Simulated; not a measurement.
# How the conductance of TiC/MgO/NbN changes with thickness, part 4 of 7

How fast does the current through TiC/MgO/NbN fall with each added layer? The lower electrode is TiC rock salt(111), the upper one NbN rock salt(111); the barrier is MgO rock salt(111) (O and Mg faces). In the first transport cell, after relaxation, the nearest pair of electrode and barrier is C–O at 1.33 Å, along the normal, at the lower face and Nb–Mg at 3.12 Å, at a slant, at the upper one. All share a net of side 3.033 Å, which strains the lower electrode by -0.9 %, the upper one by -3.0 % and the barrier by +0.9 %, against typed lattice constants near PBE's. The first steps treat the bulk electrodes alone.

PBE DFT, plane waves, PAW files (the session's first sound run).

So far, transmission at the Fermi level (a spin, zone mean): step 5 (transmission over a wide range of energy) 4.7e-5. Also channels of the lower lead: step 5 0.354.

**6. Conductance, atomic planes in the barrier 4, gap between the electrodes 7.53 Å**

Level of this step: PBE DFT, plane waves, PAW files; ballistic transmission by layer matching between semi-infinite leads.

System of this step: TiC/MgO/NbN. The cell holds 34 atoms: 8 C, 7 Ti, 2 O, 2 Mg, 8 Nb and 7 N. Its edges and angles: a = 3.033 Å, b = 3.033 Å, c = 57.906 Å, α = 90.0°, β = 90.0°, γ = 120.0°. Regions: left electrode, 15 atoms (8 C and 7 Ti); barrier, 4 atoms (2 O and 2 Mg); right electrode, 15 atoms (8 Nb and 7 N). Vacuum lies along c.

The conductance needs T(E) within ten thermal energies of the Fermi level, on steps under 1.5 kT, and a finer mesh (30×30), since the current can rest on few wavevectors.

File input.yaml:

```yaml
crystal:
  lattice:
    - [3.033, 0.0, 0.0]
    - [-1.5165, 2.6266550497, 0.0]
    - [0.0, 0.0, 57.9060122427]
  atoms:
    - { symbol: C, position: [0.66666667, 0.33333333, 0.1208855476] }
    - { symbol: Ti, position: [0.0, 0.0, 0.1426136147] }
    - { symbol: C, position: [0.33333333, 0.66666667, 0.1643416818] }
    - { symbol: Ti, position: [0.66666667, 0.33333333, 0.186069749] }
    - { symbol: C, position: [0.0, 0.0, 0.2077978161] }
    - { symbol: Ti, position: [0.33333333, 0.66666667, 0.2295258832] }
    - { symbol: C, position: [0.66666667, 0.33333333, 0.2512539503] }
    - { symbol: Ti, position: [0.0, 0.0, 0.2729820174] }
    - { symbol: C, position: [0.33333333, 0.66666667, 0.2947100845] }
    - { symbol: Ti, position: [0.66666667, 0.33333333, 0.3164381516] }
    - { symbol: C, position: [0.0, 0.0, 0.3381662187] }
    - { symbol: Ti, position: [0.33333333, 0.66666667, 0.3598942859] }
    - { symbol: C, position: [0.66666667, 0.33333333, 0.381622353] }
    - { symbol: Ti, position: [0.0, 0.0, 0.4033504201] }
    - { symbol: C, position: [0.33333333, 0.66666667, 0.4290856006] }
    - { symbol: O, position: [0.33333333, 0.66666667, 0.4520679554] }
    - { symbol: Mg, position: [0.66666667, 0.33333333, 0.4713723585] }
    - { symbol: O, position: [0.0, 0.0, 0.4921256863] }
    - { symbol: Mg, position: [0.33333333, 0.66666667, 0.5144767812] }
    - { symbol: Nb, position: [0.66666667, 0.33333333, 0.5590463913] }
    - { symbol: "N", position: [0.0, 0.0, 0.581182726] }
    - { symbol: Nb, position: [0.33333333, 0.66666667, 0.6041005511] }
    - { symbol: "N", position: [0.66666667, 0.33333333, 0.6270183762] }
    - { symbol: Nb, position: [0.0, 0.0, 0.6499362013] }
    - { symbol: "N", position: [0.33333333, 0.66666667, 0.6728540264] }
    - { symbol: Nb, position: [0.66666667, 0.33333333, 0.6957718515] }
    - { symbol: "N", position: [0.0, 0.0, 0.7186896766] }
    - { symbol: Nb, position: [0.33333333, 0.66666667, 0.7416075017] }
    - { symbol: "N", position: [0.66666667, 0.33333333, 0.7645253268] }
    - { symbol: Nb, position: [0.0, 0.0, 0.787443152] }
    - { symbol: "N", position: [0.33333333, 0.66666667, 0.8103609771] }
    - { symbol: Nb, position: [0.66666667, 0.33333333, 0.8332788022] }
    - { symbol: "N", position: [0.0, 0.0, 0.8561966273] }
    - { symbol: Nb, position: [0.33333333, 0.66666667, 0.8791144524] }
kpoints:
  mp_grid: { grid: [12, 12, 1] }
scf:
  occupations: { method: fermi_dirac, width: 0.1 }
  max_iter: 150
hamiltonian:
  xc: pbe
output:
  transmission:
    kmesh: [30, 30]
    e_range: [-0.26, 0.27]
    de: 0.0375
    leads: [[6, 8], [26, 28]]
```

Command:

```bash
$ dft run input.yaml --threads 4 --pin off --max-ram 12288MiB --backend cpu --events-out ev --progress --plain --runs-dir out
```

Numbers of over 12 decimals in the logs are rounded to 6 here.

Log:

```text
[...]
Crystal: 34 atoms, lattice volume = 461.317 Å³
Basis set: ecut = 420 eV, 8929 PW (Γ)
Bands: 178, of which v1, the nominal top of the filled ones, is band 144 counted from 1 (143 counted from 0)
Symmetry: 6 space group operations
[...]
k-points: 19 of 144 (time reversal used)
[...]
SCF iter   1: F=—  HF=-63616.912407 eV  |F-HF|=—  |Δ(HF+E_count)|=         —  Δρ=2.90e-2  dr2=6.78e2  ethr=1.77e-3  ⟨swp⟩=7.6  Hψ=15387  notcnv=0
[...]
SCF iter  13: F=-63615.293189 eV  HF=-63615.293189 eV  |F-HF|=3.21e-8  |Δ(HF+E_count)|=   5.39e-9  Δρ=1.45e-6  dr2=4.02e-8  ethr=3.48e-11  ⟨swp⟩=12.6  Hψ=9235  notcnv=0
SCF 1 converged in 13 iterations: F = -63615.293189 eV  dr2 = 4.02e-8
[...]
transmission: 386 of 3822 steps passed
transmission: 772 of 3822 steps passed
[...]
transmission: 3822 of 3822 steps passed
SCF converged after 13 iterations
Free energy (F): -63615.293189 eV
[...]
Internal energy: -63614.792182 eV  (E = F + TS)
E sigma→0 (E₀):  -63615.042686 eV
Entropy (-TS):   -0.501007 eV (-14.736 meV/atom)
Fermi energy:    11.681110 eV
[...]
--- Band table (eV; the first three rows and the last of 19) ---
  k-point 0: bands = [... 140 lower, 11.3926, 11.3926, 11.4904, 11.6804, 11.6804, 11.7757, 11.7757, 11.9578, ... 30 higher]
  k-point 1: bands = [... 140 lower, 11.2573, 11.3082, 11.5636, 11.5705, 11.6068, 11.6310, 11.8598, 11.8920, ... 30 higher]
  k-point 2: bands = [... 140 lower, 11.2471, 11.2480, 11.4428, 11.4557, 11.5045, 11.6995, 11.7952, 11.9024, ... 30 higher]
  k-point 18: bands = [... 140 lower, 11.4137, 11.4799, 11.5564, 11.5670, 12.1072, 12.2315, 12.2656, 12.4972, ... 30 higher]
--- Transmission ---
  basis      : 73 plane waves across, 42 finite elements along
  points     : 91, standing for a mesh of 30 x 30
  filling    : by the input's occupations and mesh, since the crystals that have channels conduct as metals do. If one of these is a semiconductor, that mesh has misplaced its level
[...]
crystal 0  : C1Ti1, at the sites [6, 8], period 2.5164 Å, over 17.61 Å; its Hamiltonian steps by up to 33.0 meV: too much for a lead, lay more layers or, if its atoms are ordered, name the step of that order
[...]
filled         : 9.9 meV under the level at which it is neutral
    channels       : 3.033333e-1 a spin
    conductance    : 3.0659e14 S/m² at 300 K; may be off by some 0.0 % by where its bands' edges are placed, 13.0 % from the k-mesh, 0.8 % from the distance to neutral
    slowest decay  : 0.0051 /Å at (0.1667, 0.0000)
[...]
filled         : 13.4 meV under the level at which it is neutral
    channels       : 1.606667e0 a spin
[...]
slowest decay  : 0.0122 /Å at (0.2333, 0.2333)
  junction   : crystal 0 to crystal 1, 15.91 to 40.14 Å
    transmission   : 6.330073e-4 a spin
    conductance    : 6.6960e11 S/m² at 300 K (5.6990e11 on every other point, 6.5552e11 on every other energy)
    error estimate : 2.1 % from the energy spacing and 0.0 % from band edges of the leads and from resonances (wavevectors taken as independent; lower de), 28.0 % from the k-mesh, 48.5 % from the steps of its leads' Hamiltonians or their offsets (lay more layers), 0.4 % from the distance to neutral
    resistance     : 1.4915e0 Ω µm² beyond half of each lead's own
```

Run time: 3.2 min. Hardware: 4 threads of Arm Neoverse V1, shared host; peak memory 2.6 GiB; 12 min of CPU time.

Numbers from this step:

```yaml
free_energy: -63615.2932 eV
fermi_energy: 11.68 eV
transmission_at_the_fermi_level_a_spin_zone_mean: 6.33e-4
channels_of_the_lower_lead: 0.3033
channels_of_the_upper_lead: 1.607
potential_step_in_the_lower_lead: 33 meV
ballistic_conductance_of_the_lower_lead: 3.07e14 S/m²
ballistic_conductance_of_the_upper_lead: 1.58e15 S/m²
junction_conductance: 6.70e11 S/m²
error_estimates_by_source_in_the_log_s_order: 2.1, 0, 28, 48.5, 0.4 %
resistance_area_product_beyond_the_leads: 1.492 Ω um²
```

One spin. The transmission, zone mean by energy, zero at the Fermi level:

```
energy (eV)  transmission, zone mean
     -0.260                   3.7e-4
     -0.223                   3.3e-4
     -0.185                   6.9e-4
     -0.147                  0.00106
     -0.110                   7.5e-4
     -0.072                   6.7e-4
     -0.035                   6.9e-4
      0.003                   6.3e-4
      0.040                   6.4e-4
      0.077                   7.5e-4
      0.115                   7.7e-4
      0.152                   7.3e-4
      0.190                   8.1e-4
      0.228                   7.4e-4
      0.265                   7.0e-4
```

One spin. Open channels, zone mean against energy, zero at the Fermi level:

```csv
energy (eV),lower lead,upper lead
-0.260,0.313,1.69
-0.223,0.3,1.71
-0.185,0.3,1.72
-0.147,0.313,1.75
-0.110,0.3,1.69
-0.072,0.303,1.66
-0.035,0.31,1.61
0.003,0.303,1.61
0.040,0.33,1.63
0.077,0.333,1.66
0.115,0.373,1.68
0.152,0.38,1.70
0.190,0.407,1.70
0.228,0.4,1.72
0.265,0.42,1.81
```

Transmission over k1 and k2. At 0.0025 eV from the Fermi level.

Ten even steps from '_' (0.00 × 1e-3) to '@' (9.66 × 1e-3), each cell a mean:
```
____--________________________==____________________________
____**________________________**____________________________
______....--________________--....__________________________
________--::__..____________::::--__________________________
____________------__________++::--__________________________
______________++==##________##--**__________________________
________________++::__________::++__________________________
____________________________________________________________
__________________________....______________________________
________::__::--==______..::::::..________==--::__::________
____@@__::::::==++::______::::..::..______++==--..--..__@@__
________..--__--==**______..::::::::..______**==--__--..____
______________________________........______________________
____________________________________________________________
____________________________--..__________..--______________
____________________________##--++________##**--____________
____________________________==--**________..++----__________
____________________________::..--____________::......______
____________________________::..--________________==::..____
______________________________--..__________________..__::__
______________________________##________________________##__
____________________________________________________________
```
Columns: k1 (b1) from -0.5 to 0.467; rows upwards: k2 (b2) from -0.5 to 0.467.

G = 6.7e11 S/m² (1/G = 1.49 Ω µm²). The largest error estimate is 48 %, from the leads' potential steps. In the worse lead the potential repeats within 33 meV, which the program flags as too much for a lead, so G carries that doubt. By hand, Landauer's formula with T at one energy: G = (e²/h) ΣT / A = 3.874e-5 S × 0.00127 / 7.967 Å² = 6.2e11 S/m², with T summed over both spins. The printed value averages T over the Fermi window and is 1.1 times this.

**7. Conductance on a fine mesh, 36 atoms**

System of this step: TiC/MgO/NbN. The cell holds 36 atoms: 8 C, 7 Ti, 3 O, 3 Mg, 8 Nb and 7 N. Cell: a = 3.033 Å, b = 3.033 Å, c = 60.355 Å, α = 90.0°, β = 90.0°, γ = 120.0°. Regions: left electrode, 15 atoms (8 C and 7 Ti); barrier, 6 atoms (3 O and 3 Mg); right electrode, 15 atoms (8 Nb and 7 N). Vacuum lies along c.

Barrier layers are added or taken out in the middle, and the relaxed faces stay.

File input.yaml:

```yaml
crystal:
  lattice:
    - [3.033, 0.0, 0.0]
    - [-1.5165, 2.6266550497, 0.0]
    - [0.0, 0.0, 60.3548238874]
  atoms:
    - { symbol: C, position: [0.66666667, 0.33333333, 0.1159807874] }
    - { symbol: Ti, position: [0.0, 0.0, 0.1368272689] }
    - { symbol: C, position: [0.33333333, 0.66666667, 0.1576737505] }
    - { symbol: Ti, position: [0.66666667, 0.33333333, 0.178520232] }
    - { symbol: C, position: [0.0, 0.0, 0.1993667135] }
    - { symbol: Ti, position: [0.33333333, 0.66666667, 0.220213195] }
    - { symbol: C, position: [0.66666667, 0.33333333, 0.2410596765] }
    - { symbol: Ti, position: [0.0, 0.0, 0.261906158] }
    - { symbol: C, position: [0.33333333, 0.66666667, 0.2827526395] }
    - { symbol: Ti, position: [0.66666667, 0.33333333, 0.303599121] }
    - { symbol: C, position: [0.0, 0.0, 0.3244456025] }
    - { symbol: Ti, position: [0.33333333, 0.66666667, 0.3452920841] }
    - { symbol: C, position: [0.66666667, 0.33333333, 0.3661385656] }
    - { symbol: Ti, position: [0.0, 0.0, 0.3869850471] }
    - { symbol: C, position: [0.33333333, 0.66666667, 0.411676059] }
    - { symbol: O, position: [0.33333333, 0.66666667, 0.4337259373] }
    - { symbol: Mg, position: [0.66666667, 0.33333333, 0.4522470915] }
    - { symbol: O, position: [0.0, 0.0, 0.4721583824] }
    - { symbol: Mg, position: [0.33333333, 0.66666667, 0.4930401781] }
    - { symbol: O, position: [0.66666667, 0.33333333, 0.5127319685] }
    - { symbol: Mg, position: [0.0, 0.0, 0.5341761993] }
    - { symbol: Nb, position: [0.33333333, 0.66666667, 0.5769374605] }
    - { symbol: "N", position: [0.66666667, 0.33333333, 0.5981756447] }
    - { symbol: Nb, position: [0.0, 0.0, 0.6201636115] }
    - { symbol: "N", position: [0.33333333, 0.66666667, 0.6421515782] }
    - { symbol: Nb, position: [0.66666667, 0.33333333, 0.664139545] }
    - { symbol: "N", position: [0.0, 0.0, 0.6861275117] }
    - { symbol: Nb, position: [0.33333333, 0.66666667, 0.7081154785] }
    - { symbol: "N", position: [0.66666667, 0.33333333, 0.7301034453] }
    - { symbol: Nb, position: [0.0, 0.0, 0.752091412] }
    - { symbol: "N", position: [0.33333333, 0.66666667, 0.7740793788] }
    - { symbol: Nb, position: [0.66666667, 0.33333333, 0.7960673455] }
    - { symbol: "N", position: [0.0, 0.0, 0.8180553123] }
    - { symbol: Nb, position: [0.33333333, 0.66666667, 0.840043279] }
    - { symbol: "N", position: [0.66666667, 0.33333333, 0.8620312458] }
    - { symbol: Nb, position: [0.0, 0.0, 0.8840192126] }
kpoints:
  mp_grid: { grid: [12, 12, 1] }
scf:
  occupations: { method: fermi_dirac, width: 0.1 }
  max_iter: 150
hamiltonian:
  xc: pbe
output:
  transmission:
    kmesh: [30, 30]
    e_range: [-0.26, 0.27]
    de: 0.0375
    leads: [[6, 8], [28, 30]]
```

Log:

```text
[...]
Crystal: 36 atoms, lattice volume = 480.825 Å³
Basis set: ecut = 420 eV, 9273 PW (Γ)
Bands: 188, of which v1, the nominal top of the filled ones, is band 152 counted from 1 (151 counted from 0)
Symmetry: 6 space group operations
[...]
k-points: 19 of 144 (time reversal used)
[...]
SCF iter   1: F=—  HF=-66111.068954 eV  |F-HF|=—  |Δ(HF+E_count)|=         —  Δρ=2.87e-2  dr2=6.97e2  ethr=1.77e-3  ⟨swp⟩=7.7  Hψ=16348  notcnv=0
[...]
SCF iter  13: F=-66109.424000 eV  HF=-66109.424000 eV  |F-HF|=3.63e-8  |Δ(HF+E_count)|=   4.89e-9  Δρ=1.67e-6  dr2=4.84e-8  ethr=3.30e-11  ⟨swp⟩=12.9  Hψ=9776  notcnv=0
SCF 1 converged in 13 iterations: F = -66109.424000 eV  dr2 = 4.84e-8
[...]
transmission: 422 of 4186 steps passed
transmission: 844 of 4186 steps passed
[...]
transmission: 4186 of 4186 steps passed
SCF converged after 13 iterations
Free energy (F): -66109.424000 eV
[...]
Internal energy: -66108.922995 eV  (E = F + TS)
E sigma→0 (E₀):  -66109.173497 eV
Entropy (-TS):   -0.501004 eV (-13.917 meV/atom)
Fermi energy:    11.652463 eV
[...]
--- Band table (eV; the first three rows and the last of 19) ---
  k-point 0: bands = [... 148 lower, 11.3639, 11.3639, 11.4616, 11.6522, 11.6522, 11.7469, 11.7469, 11.9293, ... 32 higher]
  k-point 1: bands = [... 148 lower, 11.2287, 11.2794, 11.5349, 11.5421, 11.5781, 11.6025, 11.8311, 11.8633, ... 32 higher]
  k-point 2: bands = [... 148 lower, 11.2184, 11.2196, 11.4140, 11.4280, 11.4756, 11.6708, 11.7668, 11.8736, ... 32 higher]
  k-point 18: bands = [... 148 lower, 11.3851, 11.4512, 11.5278, 11.5384, 12.0781, 12.2029, 12.2367, 12.4686, ... 32 higher]
--- Transmission ---
  basis      : 73 plane waves across, 46 finite elements along
  points     : 91, standing for a mesh of 30 x 30
[...]
filled         : 6.9 meV under the level at which it is neutral
    channels       : 3.100000e-1 a spin
[...]
slowest decay  : 0.0218 /Å at (0.3000, 0.0667)
[...]
filled         : 13.4 meV under the level at which it is neutral
    channels       : 1.606667e0 a spin
[...]
slowest decay  : 0.0122 /Å at (0.2333, 0.2333)
  junction   : crystal 0 to crystal 1, 15.71 to 42.59 Å
    transmission   : 7.166646e-5 a spin
[...]
resistance     : 1.3655e1 Ω µm² beyond half of each lead's own
```

It took 3.7 min on 4 threads; peak memory 2.8 GiB; 14 min of CPU time.

This step gave:

- free energy: -66109.4240 eV
- Fermi energy: 11.65 eV
- transmission at the Fermi level (a spin, zone mean): 7.17e-5
- channels of the lower lead: 0.31
- potential step in the lower lead: 33.1 meV
- junction conductance: 7.32e10 S/m²
- error estimates by source, in the log's order: 2.2, 0.1, 23.2, 55.3, 8.4 %
- resistance-area product beyond the leads: 13.65 Ω um²

One spin. Table of transmission, zone mean by energy, zero at the Fermi level:

```
energy (eV)  transmission, zone mean
     -0.260                   2.2e-5
     -0.223                   2.1e-5
     -0.185                   2.4e-5
     -0.147                   3.6e-5
     -0.110                   3.1e-5
     -0.072                   3.4e-5
     -0.035                   4.7e-5
      0.003                   7.2e-5
      0.040                   1.1e-4
      0.077                   7.8e-5
      0.115                   6.7e-5
      0.152                   6.2e-5
      0.190                   6.2e-5
      0.228                   5.7e-5
      0.265                   5.6e-5
```

One spin. The open channels, zone mean by energy, zero at the Fermi level:

| energy (eV) | lower lead | upper lead |
| --- | --- | --- |
| -0.260 | 0.313 | 1.69 |
| -0.223 | 0.3 | 1.71 |
| -0.185 | 0.3 | 1.72 |
| -0.147 | 0.313 | 1.75 |
| -0.110 | 0.3 | 1.69 |
| -0.072 | 0.303 | 1.66 |
| -0.035 | 0.31 | 1.61 |
| 0.003 | 0.31 | 1.61 |
| 0.040 | 0.337 | 1.63 |
| 0.077 | 0.333 | 1.66 |
| 0.115 | 0.373 | 1.68 |
| 0.152 | 0.38 | 1.70 |
| 0.190 | 0.407 | 1.70 |
| 0.228 | 0.407 | 1.72 |
| 0.265 | 0.427 | 1.81 |

Transmission over k1 and k2. At 0.0025 eV from the Fermi level.

Values in units of 1e-4, 12 rows by 16 columns, each cell a mean:
```
0.1 5.7 1.3 0.0 0.0 0.0 0.0 2.0 5.1 0.1 0.0 0.0 0.0 0.0 0.0 0.0
0.0 2.3 4.3 0.4 0.0 0.0 0.0 1.4 5.1 0.4 0.0 0.0 0.0 0.0 0.0 0.0
0.0 0.0 0.0 0.3 0.8 0.3 0.0 0.9 0.5 0.0 0.0 0.0 0.0 0.0 0.0 0.0
0.0 0.0 0.0 0.1 1.5 0.7 0.0 0.5 1.7 0.1 0.0 0.0 0.0 0.0 0.0 0.0
0.0 0.0 0.0 0.0 0.0 0.0 0.7 2.2 1.0 0.0 0.0 0.0 0.0 0.0 0.0 0.0
0.2 7.2 3.2 0.5 1.6 0.4 1.5 5.6 5.3 2.1 0.1 1.8 0.5 1.8 5.4 3.5
0.0 0.8 2.3 0.3 0.7 0.6 0.1 2.4 4.9 3.9 0.4 0.5 0.8 0.2 2.3 1.0
0.0 0.0 0.0 0.0 0.0 0.0 0.0 0.0 0.5 0.4 0.1 0.0 0.0 0.0 0.0 0.0
0.0 0.0 0.0 0.0 0.0 0.0 0.0 1.3 1.8 0.1 0.0 2.1 1.1 0.0 0.0 0.0
0.0 0.0 0.0 0.0 0.0 0.0 0.0 0.7 0.6 0.0 0.0 0.1 0.2 0.6 0.4 0.0
0.0 0.0 0.0 0.0 0.0 0.0 0.0 2.8 7.3 0.4 0.0 0.0 0.0 1.4 6.4 2.7
0.0 0.0 0.0 0.0 0.0 0.0 0.0 0.0 2.6 0.1 0.0 0.0 0.0 0.0 0.8 1.8
```
Columns: k1 (b1) from -0.5 to 0.467; rows upwards: k2 (b2) from -0.5 to 0.467.

G = 7.3e10 S/m² (1/G = 13.7 Ω µm²), 0.11 times the step before of this kind. The largest error estimate is 55 %, from the leads' potential steps. In the worse lead the potential repeats within 33 meV, which the program flags as too much for a lead, so G carries that doubt.

[end of part 4 of 7]

[Logs are printed without paths, hosts, clocks, repeated set-up lines and the standing remarks that a program may print on its own settings, such as how far it seeks lower states.]

[Hosts, paths, dates, database ids (printed as entryN), source tags and the programs' standing remarks are cut or masked in the printed files.]
